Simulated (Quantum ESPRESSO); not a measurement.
# Core-hole calculation of the Cu K edge in CuS (F-43m)

Aim: the near-edge shape at the Cu K edge of CuS (F-43m), and what the core hole does to it.

Calculated with Quantum ESPRESSO 7.5; X-ray absorption near-edge structure, plane-wave PAW PBEsol, one-electron final states by a Lanczos continued fraction.

## 1. The structure

The structure is cubic, space group F-43m (No. 216). Conventional cell: a = 5.160 Å, b = 5.160 Å, c = 5.160 Å, α = 90.00°, β = 90.00°, γ = 90.00°. Cu has 4 S at 2.23 Å nearest. Nearest to S lie 4 Cu at 2.23 Å. Farther neighbours and most contacts between anions are not listed.

## 2. The field without a hole

A plain self-consistent run shows whether there is a gap, which decides the set-up of the core-hole run.

The PAW data sets are made with ld1.x, with reconstruction data.

Contents of scf.in:

```
&control
   calculation='scf', prefix='x', pseudo_dir='../pp', outdir='tmp', tprnfor=.true.
/
&system
   ibrav=0, nat=2, ntyp=2, nbnd=13
   ecutwfc=60, ecutrho=340
   occupations='smearing', smearing='mv', degauss=0.015
/
&electrons
   conv_thr=2.0e-08, electron_maxstep=120
   mixing_beta=0.5
/
ATOMIC_SPECIES
Cu3 1.0 Cu.pbesol-dn-kjpaw.UPF
S 1.0 S.pbesol-nl-kjpaw.UPF
CELL_PARAMETERS angstrom
  0.00000000 2.58003011 2.58003011
  2.58003011 0.00000000 2.58003011
  2.58003011 2.58003011 0.00000000
ATOMIC_POSITIONS crystal
Cu3  0.75000000 0.75000000 0.75000000
S    0.00000000 0.00000000 0.00000000
K_POINTS automatic
9 9 9 0 0 0
```

The run is started by

```console
$ OMP_NUM_THREADS=1 mpirun --oversubscribe --bind-to none -np 4 pw.x -nk 4 -in scf.in > scf.out
```

Output:

```text
     [... banner and references ...]
using ibrav=0 with symmetry is DISCOURAGED, use correct ibrav instead

     G-vector sticks info
     --------------------

     Using Slab Decomposition

     bravais-lattice index     =            0
     lattice parameter (alat)  =       6.8951  a.u.
     unit-cell volume          =     231.7933 (a.u.)^3
     number of atoms/cell      =            2
     number of atomic types    =            2
     number of electrons       =        17.00
     number of Kohn-Sham states=           13
     kinetic-energy cutoff     =      60.0000  Ry
     charge density cutoff     =     340.0000  Ry
     scf convergence threshold =      2.0E-08
     mixing beta               =       0.5000
     number of iterations used =            8  plain     mixing
     Exchange-correlation= SLA  PW   PSX  PSC
                           (   1   4  10   8   0   0   0)

     celldm(1)=   6.895069  celldm(2)=   0.000000  celldm(3)=   0.000000
     celldm(4)=   0.000000  celldm(5)=   0.000000  celldm(6)=   0.000000

     crystal axes: (cart. coord. in units of alat)
               a(1) = (   0.000000   0.707107   0.707107 )
               a(2) = (   0.707107   0.000000   0.707107 )
               a(3) = (   0.707107   0.707107   0.000000 )

     reciprocal axes: (cart. coord. in units 2 pi/alat)
               b(1) = ( -0.707107  0.707107  0.707107 )
               b(2) = (  0.707107 -0.707107  0.707107 )
               b(3) = (  0.707107  0.707107 -0.707107 )

     PseudoPot. #1 for Cu:     Pseudo is Projector augmented-wave + core cor, Zval = 11.0

     ../pp/S.pbesol-nl-kjpaw.UPF
     Pseudo is Projector augmented-wave + core cor, Zval =  6.0
     Shape of augmentation charge: PSQ
     Using radial grid of 1151 points,  4 beta functions with:
                l(1) =   0
                l(2) =   0
                l(3) =   1
                l(4) =   1
     Q(r) pseudized with 0 coefficients

     atomic species   valence    mass     pseudopotential
     Cu3              11.00     1.00000     Cu( 1.00)
     S                 6.00     1.00000     S ( 1.00)

     24 Sym. Ops. (no inversion) found

   Cartesian axes

     site n.     atom                  positions (alat units)
         1        Cu3    tau(   1) = (   1.0606602   1.0606602   1.0606602  )
         2        S      tau(   2) = (   0.0000000   0.0000000   0.0000000  )

     number of k points=    35  Marzari-Vanderbilt smearing, width (Ry)=  0.0150
                       cart. coord. in units 2pi/alat
        k(    1) = (   0.0000000   0.0000000   0.0000000), wk =   0.0027435
        k(    2) = (   0.0785674   0.0785674  -0.0785674), wk =   0.0219479
        k(    3) = (   0.1571348   0.1571348  -0.1571348), wk =   0.0219479
        k(    4) = (   0.2357023   0.2357023  -0.2357023), wk =   0.0219479
        k(    5) = (   0.3142697   0.3142697  -0.3142697), wk =   0.0219479
[...]
k(   33) = (  -0.0785674  -0.5499719   0.7071068), wk =   0.0658436
        k(   34) = (  -0.0000000  -0.4714045   0.6285394), wk =   0.0658436
        k(   35) = (  -0.0785674  -0.3928371   0.7071068), wk =   0.0658436

     Dense  grid:    24357 G-vectors     FFT dimensions: (  45,  45,  45)

     Smooth grid:    14361 G-vectors     FFT dimensions: (  36,  36,  36)

     Initial potential from superposition of free atoms

     starting charge      16.9998, renormalised to      17.0000
     Starting wfcs are   13 randomized atomic wfcs
     Checking if some PAW data can be deallocated...

     per-process dynamical memory:    30.8 Mb

     Self-consistent Calculation

     iteration #  1     ecut=    60.00 Ry     beta= 0.50
     Davidson diagonalization with overlap
     ethr =  1.00E-02,  avg # of iterations =  4.6

     Threshold (ethr) on eigenvalues was too large:
     Diagonalizing with lowered threshold

     Davidson diagonalization with overlap
[...]
iteration #  5     ecut=    60.00 Ry     beta= 0.50
     Davidson diagonalization with overlap
     ethr =  7.61E-06,  avg # of iterations =  1.6

     total energy              =    -275.44585783 Ry
     estimated scf accuracy    <       0.00000205 Ry

     iteration #  6     ecut=    60.00 Ry     beta= 0.50
     Davidson diagonalization with overlap
     ethr =  1.20E-08,  avg # of iterations =  5.4

     total energy              =    -275.44586549 Ry
     estimated scf accuracy    <       0.00000015 Ry

     iteration #  7     ecut=    60.00 Ry     beta= 0.50
     Davidson diagonalization with overlap
     ethr =  8.90E-10,  avg # of iterations =  2.7

     total energy              =    -275.44586537 Ry
     estimated scf accuracy    <       0.00000048 Ry

     iteration #  8     ecut=    60.00 Ry     beta= 0.50
     Davidson diagonalization with overlap
     ethr =  8.90E-10,  avg # of iterations =  2.0

     total energy              =    -275.44586549 Ry
     estimated scf accuracy    <       0.00000012 Ry

     iteration #  9     ecut=    60.00 Ry     beta= 0.50
     Davidson diagonalization with overlap
     ethr =  7.07E-10,  avg # of iterations =  1.0

     End of self-consistent calculation

          k = 0.0000 0.0000 0.0000 (  1837 PWs)   bands (ev):

    -6.9512   2.6852   2.6852   2.6852   4.3254   4.3254   8.2689   8.2689
     8.2689  10.3768  14.1200  14.1200  14.1200

          k = 0.0786 0.0786-0.0786 (  1835 PWs)   bands (ev):

    -6.8407   2.5512   2.7140   2.7140   4.3181   4.3181   7.4582   8.1177
     8.1177  11.0303  14.0728  14.3621  14.3621

          k = 0.1571 0.1571-0.1571 (  1832 PWs)   bands (ev):

    -6.5398   2.1869   2.7829   2.7829   4.3145   4.3145   6.1744   7.7636
     7.7636  11.6310  14.5391  14.7703  14.7703

          k = 0.2357 0.2357-0.2357 (  1853 PWs)   bands (ev):

    -6.1508   1.7016   2.8505   2.8505   4.3442   4.3442   5.1437   7.3859
     7.3859  11.6375  14.8144  14.8144  15.7147

          k = 0.3143 0.3143-0.3143 (  1823 PWs)   bands (ev):

    -5.8601   1.3223   2.8863   2.8863   4.3901   4.3901   4.6063   7.1407
     7.1407  11.5369  14.6755  14.6755  16.5928

          k = 0.1571 0.0000-0.0000 (  1840 PWs)   bands (ev):

[...]
k =-0.2357-0.3928 0.3928 (  1818 PWs)   bands (ev):

[...]
k =-0.1571-0.3143 0.3143 (  1831 PWs)   bands (ev):

[...]
k =-0.0786-0.2357 0.2357 (  1836 PWs)   bands (ev):

[...]
k =-0.0000-0.1571 0.1571 (  1839 PWs)   bands (ev):

[...]
k =-0.1571-0.4714 0.4714 (  1819 PWs)   bands (ev):

[...]
k = 0.3143 0.1571-0.0000 (  1828 PWs)   bands (ev):

[...]
k = 0.3928 0.2357-0.0786 (  1827 PWs)   bands (ev):

[...]
k = 0.4714 0.1571-0.0000 (  1822 PWs)   bands (ev):

[...]
k =-0.0786-0.5500 0.7071 (  1813 PWs)   bands (ev):

    -5.4810   1.4436   2.9829   3.2362   4.2754   4.4197   4.7259   5.2865
     5.7118  11.7907  12.8604  17.3004  18.7557

          k =-0.0000-0.4714 0.6285 (  1813 PWs)   bands (ev):

    -5.4397   1.6930   2.6496   3.2334   4.1635   4.4078   4.6471   5.1022
     5.8080  12.3176  13.8500  16.8470  17.1557

          k =-0.0786-0.3928 0.7071 (  1816 PWs)   bands (ev):

    -5.4568   1.9466   2.3446   3.2389   4.2046   4.3642   4.7712   4.9273
     5.8496  13.2263  14.3950  15.2203  16.8385

     the Fermi energy is     6.9661 ev

!    total energy              =    -275.44586550 Ry
     total all-electron energy =     -4104.463780 Ry
     estimated scf accuracy    <          3.1E-09 Ry
     smearing contrib. (-TS)   =       0.00018274 Ry
     internal energy E=F+TS    =    -275.44604824 Ry

     The total energy is F=E-TS. E is the sum of the following terms:
     one-electron contribution =     -54.04204191 Ry
     hartree contribution      =      44.87786459 Ry
     xc contribution           =     -49.12797351 Ry
     ewald contribution        =     -84.67545638 Ry
     one-center paw contrib.   =    -132.47844104 Ry

     convergence has been achieved in   9 iterations

     Forces acting on atoms (cartesian axes, Ry/au):

     atom    1 type  1   force =    -0.00000000   -0.00000000    0.00000000
     atom    2 type  2   force =     0.00000000    0.00000000   -0.00000000

     Total force =     0.000000     Total SCF correction =     0.000000

     XML data file, charge density, pseudopotentials, collected wavefunctions

=------------------------------------------------------------------------------=
   JOB DONE.
=------------------------------------------------------------------------------=
```

Wall time 6.6 s (4 MPI ranks of Arm Neoverse V1, shared host); peak memory 0.08 GiB; 26 s of CPU time.

Absorbing atoms carry a label of their own (element plus a letter or digit), as the spectrum program needs them as separate species.

The mesh shows no gap, so the system is treated as a metal and the core electron is put at the Fermi level (neutral cell).

## 3. Spectrum without a core hole, Cu atom 1

Without a hole the spectrum is the empty density of states of the right symmetry on the absorber, weighted by matrix elements. It needs only the small cell and serves as the baseline.

The absorber has 4 S at 2.23 Å (tetrahedral, site symmetry -43m).

Contents of xspectra.in:

```
&input_xspectra
   calculation='xanes_dipole', edge='K'
   prefix='x', outdir='tmp', xiabs=1, xe0=6.9661
   xonly_plot=.false., x_save_file='xanes.sav'
   xniter=3000, xcheck_conv=20, xerror=0.005
   xcoordcrys=.false., xepsilon(1)=1, xepsilon(2)=0, xepsilon(3)=0
/
&plot
   xnepoint=413, xemin=-10, xemax=45, terminator=.true., cut_occ_states=.true.
   xgamma=0.4
/
&pseudos
   filecore='../Cu.wfc'
/
&cut_occ
   cut_desmooth=0.1, cut_stepl=0.05, cut_stepu=0.05, cut_ierror=1e-5
/
8 8 8 0 0 0
```

The run is started by

```console
$ OMP_NUM_THREADS=1 mpirun --oversubscribe --bind-to none -np 4 xspectra.x -nk 4 -in xspectra.in > xspectra.out
```

Output:

```text
     [... banner and references ...]
Reading input_file

     calculation: xanes_dipole

     xepsilon  [cartesian coordinates]:   1.000000   0.000000   0.000000

     xonly_plot: FALSE
        => complete calculation: Lanczos + spectrum plot

     filecore (core-wavefunction file): ../Cu.wfc

     main plot parameters:
        cut_occ_states: TRUE
        gamma_mode:  constant
        -> using xgamma [eV]:  0.40
        xemin [eV]: -10.00
        xemax [eV]:  45.00
        xnepoint:  413
        xe0 [eV]:   6.966100 (energy zero read in input file)

[...]
Results of STEP 1 successfully written in x_save_file
     x_save_file name:
     ->  xanes.sav
     x_save_file version:  2

     ... End STEP 1 ...

     ... Begin STEP 2 ...

     The spectrum is calculated using the following parameters:
        xe0 [eV]:    6.9661
        the occupied states are elimintate from the spectrum
        xemin [eV]: -10.00
        xemax [eV]:  45.00
        xnepoint:  413
        constant broadening parameter [eV]:    0.400
        Core level energy [eV]:  -8979.
         (from electron binding energy of neutral atoms in X-ray data booklet)

     Cross-section successfully written in xanes.dat

     ... End STEP 2 ...

                                END JOB XSpectra
```

It took 40 s on 4 MPI ranks; peak memory 0.08 GiB.

The core hole lives too briefly for so narrow a line (tabulated full width 1.6 eV). The run keeps xgamma small, and the tables are broadened afterwards: Lorentzian half width 0.78 eV up to 4 eV, rising linearly to 1.75 eV at 25 eV (not a setting of the program: the run's 0.4 eV curve was folded afterwards with a further Lorentzian).

The Cu K spectrum, Cu atom 1, no core hole (energy from the energy zero of the input (xe0, at the border of filled and empty states); intensity scaled to a mean of 1 over the first 20 eV; folded afterwards to Lorentzian half width 0.78 eV up to 4 eV, rising linearly to 1.75 eV at 25 eV; the points at xe0, where the cut of filled states can leave a spike, are interpolated):

| E (eV) | intensity |
| --- | --- |
| -2.0 | 0.08 |
| -1.5 | 0.10 |
| -1.0 | 0.12 |
| -0.5 | 0.16 |
| 0.0 | 0.22 |
| 0.5 | 0.24 |
| 1.0 | 0.21 |
| 1.5 | 0.18 |
| 2.0 | 0.17 |
| 2.5 | 0.19 |
| 3.0 | 0.22 |
| 3.5 | 0.27 |
| 4.0 | 0.36 |
| 4.5 | 0.50 |
| 5.0 | 0.66 |
| 5.5 | 0.78 |
| 6.0 | 0.88 |
| 6.5 | 1.00 |
| 7.0 | 1.17 |
| 7.5 | 1.37 |
| 8.0 | 1.50 |
| 8.5 | 1.46 |
| 9.0 | 1.35 |
| 9.5 | 1.24 |
| 10.0 | 1.12 |
| 10.5 | 1.04 |
| 11.0 | 1.04 |
| 11.5 | 1.11 |
| 12.0 | 1.20 |
| 12.5 | 1.24 |
| 13.0 | 1.23 |
| 13.5 | 1.21 |
| 14.0 | 1.21 |
| 14.5 | 1.24 |
| 15.0 | 1.27 |
| 15.5 | 1.30 |
| 16.0 | 1.33 |
| 16.5 | 1.35 |
| 17.0 | 1.37 |
| 17.5 | 1.41 |
| 18.0 | 1.43 |
| 18.5 | 1.44 |
| 19.0 | 1.46 |
| 19.5 | 1.48 |
| 20.0 | 1.51 |
| 20.5 | 1.54 |
| 21.0 | 1.58 |
| 21.5 | 1.61 |
| 22.0 | 1.63 |
| 22.5 | 1.64 |
| 23.0 | 1.63 |
| 23.5 | 1.61 |
| 24.0 | 1.59 |
| 24.5 | 1.57 |
| 25.0 | 1.53 |
| 25.5 | 1.49 |
| 26.0 | 1.47 |
| 26.5 | 1.46 |
| 27.0 | 1.46 |
| 27.5 | 1.47 |
| 28.0 | 1.48 |
| 28.5 | 1.49 |
| 29.0 | 1.48 |
| 29.5 | 1.47 |
| 30.0 | 1.46 |
| 30.5 | 1.46 |
| 31.0 | 1.49 |
| 31.5 | 1.54 |
| 32.0 | 1.62 |

Main maxima below 30 eV (height): 0.4 eV (0.24), 8.2 eV (1.51), 12.6 eV (1.24), 22.4 eV (1.64) and 28.4 eV (1.49). A K edge sees empty p states on the absorber.

## 4. Reference energy of the supercell

The photon energy needs a difference of total energies, so the cell and mesh of the coming hole run are first run without a hole.

Contents of scf.in:

```
&control
   calculation='scf', prefix='x', pseudo_dir='../pp', outdir='tmp', tprnfor=.true.
/
&system
   ibrav=0, nat=12, ntyp=2, nbnd=63
   ecutwfc=60, ecutrho=340
   occupations='smearing', smearing='mv', degauss=0.015
/
&electrons
   conv_thr=1.2e-07, electron_maxstep=120
   mixing_beta=0.5
/
ATOMIC_SPECIES
Cu 1.0 Cu.pbesol-dn-kjpaw.UPF
S 1.0 S.pbesol-nl-kjpaw.UPF
CELL_PARAMETERS angstrom
  -2.58003011 -2.58003011 -5.16006023
  -2.58003011 -2.58003011 5.16006023
  -5.16006023 2.58003011 -2.58003011
ATOMIC_POSITIONS crystal
Cu   0.87500000 0.62500000 0.00000000
Cu   0.20833333 0.62500000 0.33333333
Cu   0.37500000 0.12500000 0.00000000
Cu   0.54166667 0.62500000 0.66666667
Cu   0.70833333 0.12500000 0.33333333
Cu   0.04166667 0.12500000 0.66666667
S    0.00000000 0.00000000 0.00000000
S    0.33333333 0.00000000 0.33333333
S    0.50000000 0.50000000 0.00000000
S    0.66666667 0.00000000 0.66666667
S    0.83333333 0.50000000 0.33333333
S    0.16666667 0.50000000 0.66666667
K_POINTS automatic
5 4 5 0 0 0
```

The run is started by

```console
$ OMP_NUM_THREADS=1 mpirun --oversubscribe --bind-to none -np 4 pw.x -nk 4 -in scf.in > scf.out
```

Output:

```text
     [... banner and references ...]
[banner, memory and clock lines left out]
Found identity + (  0.3333  0.0000  0.3333) symmetry
     This is a supercell, fractional translations are disabled
     using ibrav=0 with symmetry is DISCOURAGED, use correct ibrav instead

     G-vector sticks info

     bravais-lattice index     =            0
     lattice parameter (alat)  =      11.9426  a.u.
     unit-cell volume          =    1390.7599 (a.u.)^3
[...]
atom    3 type  1   force =    -0.00046592   -0.00046592    0.00043659
[...]
atom   11 type  2   force =     0.00043607    0.00043844   -0.00041493
     atom   12 type  2   force =     0.00043844    0.00043607   -0.00041493

     Total force =     0.002589     Total SCF correction =     0.000324
     SCF correction compared to forces is large: reduce conv_thr to get better values

     XML data file, charge density, pseudopotentials, collected wavefunctions
[key lines of the parts left out:]
!    total energy              =   -1652.67526560 Ry
the Fermi energy is     6.9767 ev
convergence has been achieved in  12 iterations
```

Run time: 3.2 min. Hardware: 4 MPI ranks; peak memory 0.39 GiB.

Reference energy: -335064.449 eV with the cores included.

## 5. The atom with a core hole

The final state has one core electron fewer, so a PAW data set is made for an atom with that hole.

Contents of Cu.pbesol-dn-kjpaw-1sch.ld1.in:

```
&input
   title='Cu', zed=29., rel=1, iswitch=3, dft='PBESOL',
   config='1s1 2s2 2p6 3s2 3p6 4s2 4p0 3d10'
/
&inputp
   file_pseudopw='Cu.pbesol-dn-kjpaw-1sch.UPF', author='',
   lpaw=.true.,
   pseudotype=3,
   lloc=-1,
   rcloc=1.9,
   which_augfun='PSQ',
   rmatch_augfun_nc=.true.,
   nlcc=.true.,
   new_core_ps=.true.,
   rcore=1.0,
   tm=.true.,
   zval=12,
   lgipaw_reconstruction=.true., use_paw_as_gipaw=.true.
/
6
4S  1  0  2.00  0.00  1.17  2.10  0.0
4S  1  0  0.00  6.10  1.17  2.10  0.0
4P  2  1  0.00  0.00  1.17  2.10  0.0
4P  2  1  0.00  6.30  1.17  2.10  0.0
3D  3  2  10.00  0.00  1.17  1.80  0.0
3D  3  2  0.00  -0.20  1.17  1.80  0.0
```

The run is started by

```console
$ ld1.x < Cu.pbesol-dn-kjpaw-1sch.ld1.in > Cu.pbesol-dn-kjpaw-1sch.ld1.out
```

Output:

```text
     [... banner and references ...]
PAW data will be used for GIPAW calculation
     --------------------------- All-electron run ----------------------------

     Cu
     scalar relativistic calculation

     atomic number is 29.00
     dft =PBESOL   lsd =0 sic =0 latt =0  beta=0.20 tr2=1.0E-14
     Exchange-correlation= PBESOL
                           (   1   4  10   8   0   0   0)
     mesh =1199 r(mesh) = 100.25372 a.u. xmin = -7.00 dx = 0.01250
     1 Ry =  13.60569312 eV, c = 137.03599908

     n l     nl                  e(Ry)          e(Ha)          e(eV)
     1 0     1S 1( 1.00)      -674.4677      -337.2339     -9176.6008
     2 0     2S 1( 2.00)       -83.1449       -41.5725     -1131.2442
     2 1     2P 1( 6.00)       -73.5548       -36.7774     -1000.7637
[...]
3 2     3D 1(10.00)        -0.7707        -0.3854       -10.4863

     final scf error:  4.8E-15 reached in  29 iterations

     Etot =   -2645.253854 Ry,   -1322.626927 Ha,  -35990.512171 eV

     Ekin =    2677.642163 Ry,    1338.821082 Ha,   36431.177568 eV
     Encl =   -6542.433956 Ry,   -3271.216978 Ha,  -89014.348680 eV
     Eh   =    1335.988728 Ry,     667.994364 Ha,   18177.052643 eV
     Exc  =    -116.450789 Ry,     -58.225395 Ha,   -1584.393701 eV

     normalization and overlap integrals

     s(1S/1S) =  1.000000  <r> =   0.0516  <r2> =    0.0036  r(max) =   0.0341
     s(1S/2S) = -0.004168
     s(1S/3S) = -0.001548
     s(1S/4S) = -0.000363
     s(2S/2S) =  1.000000  <r> =   0.2295  <r2> =    0.0621  r(max) =   0.1935
[...]
s(2P/2P) =  1.000000  <r> =   0.1990  <r2> =    0.0485  r(max) =   0.1526
     s(2P/3P) = -0.000740
     s(2P/4P) = -0.000103
     s(3S/3S) =  1.000000  <r> =   0.6906  <r2> =    0.5515  r(max) =   0.5961
[...]
Encl =   -6542.433956 Ry,   -3271.216978 Ha,  -89014.348680 eV
     Eh   =    1335.988728 Ry,     667.994364 Ha,   18177.052643 eV
     Exc  =    -116.450789 Ry,     -58.225395 Ha,   -1584.393701 eV

     normalization and overlap integrals

[...]
s(2S/4S) = -0.000210
     s(2P/2P) =  1.000000  <r> =   0.1990  <r2> =    0.0485  r(max) =   0.1526
     s(2P/3P) = -0.000740
     s(2P/4P) = -0.000103
     s(3S/3S) =  1.000000  <r> =   0.6906  <r2> =    0.5515  r(max) =   0.5961
     s(3S/4S) = -0.000123
     s(3P/3P) =  1.000000  <r> =   0.7155  <r2> =    0.6053  r(max) =   0.5961
     s(3P/4P) = -0.000064
     s(4S/4S) =  1.000000  <r> =   2.6824  <r2> =    8.4498  r(max) =   2.1334
     s(4P/4P) =  1.000000  <r> =   4.2644  <r2> =   22.4877  r(max) =   3.0274
     s(3D/3D) =  1.000000  <r> =   0.9067  <r2> =    1.1187  r(max) =   0.5671

     ------------------------ End of All-electron run ------------------------

     ---------------------- Testing the pseudopotential ----------------------

     Cu
     scalar relativistic calculation

     atomic number is 29.00   valence charge is 12.00
     dft = SLA  PW   PSX  PSC   lsd =0 sic =0 latt =0  beta=0.20 tr2=1.0E-14
     mesh =1199 r(mesh) = 100.25372 xmin = -7.00 dx = 0.01250

     n l     nl             e AE (Ry)        e PS (Ry)    De AE-PS (Ry)
     1 0     4S   1( 2.00)       -0.43137       -0.43137        0.00000
     2 1     4P   1( 0.00)       -0.08304       -0.08304        0.00000
     3 2     3D   1(10.00)       -0.77073       -0.77073        0.00001

     eps = 5.1E-15  iter =  4

     Etot =   -2645.253854 Ry,   -1322.626927 Ha,  -35990.512171 eV
     Etotps =  -217.621860 Ry,    -108.810930 Ha,   -2960.896244 eV

     Ekin =     228.134563 Ry,     114.067282 Ha,    3103.928857 eV
     Encl =    -452.547656 Ry,    -226.273828 Ha,   -6157.224525 eV
     Ehrt =     123.242013 Ry,      61.621007 Ha,    1676.793011 eV
     Ecxc =    -116.450781 Ry,     -58.225390 Ha,   -1584.393587 eV
     (Ecc =     -20.314825 Ry,     -10.157412 Ha,    -276.397269 eV)

     ---------------------- End of pseudopotential test ----------------------
```

Elapsed: 0.74 s, on 1 MPI rank; peak memory 0.16 GiB.

Removing the core electron and adding it to the valence shell costs the free atom 9002.7 eV.

(Continued in part 2 of 3.)

[Banner, clock and machine lines of the logs are left out without a mark of their own.]

[Logs are printed without paths, hosts, clocks, repeated set-up lines and the standing remarks that a program may print on its own settings, such as how far it seeks lower states.]

[Hosts, paths, dates, database ids (printed as entryN), source tags and the programs' standing remarks are cut or masked in the printed files.]

[Lists of maxima count a maximum above −3 eV only where it reaches 4 % of the highest in the window and stands out from its surroundings by 2 % of it (1.5 % where it reaches 55 %); shoulders and weaker maxima are passed over, and of the rest the first, up to two pre-edge ones and the few strongest are named.]
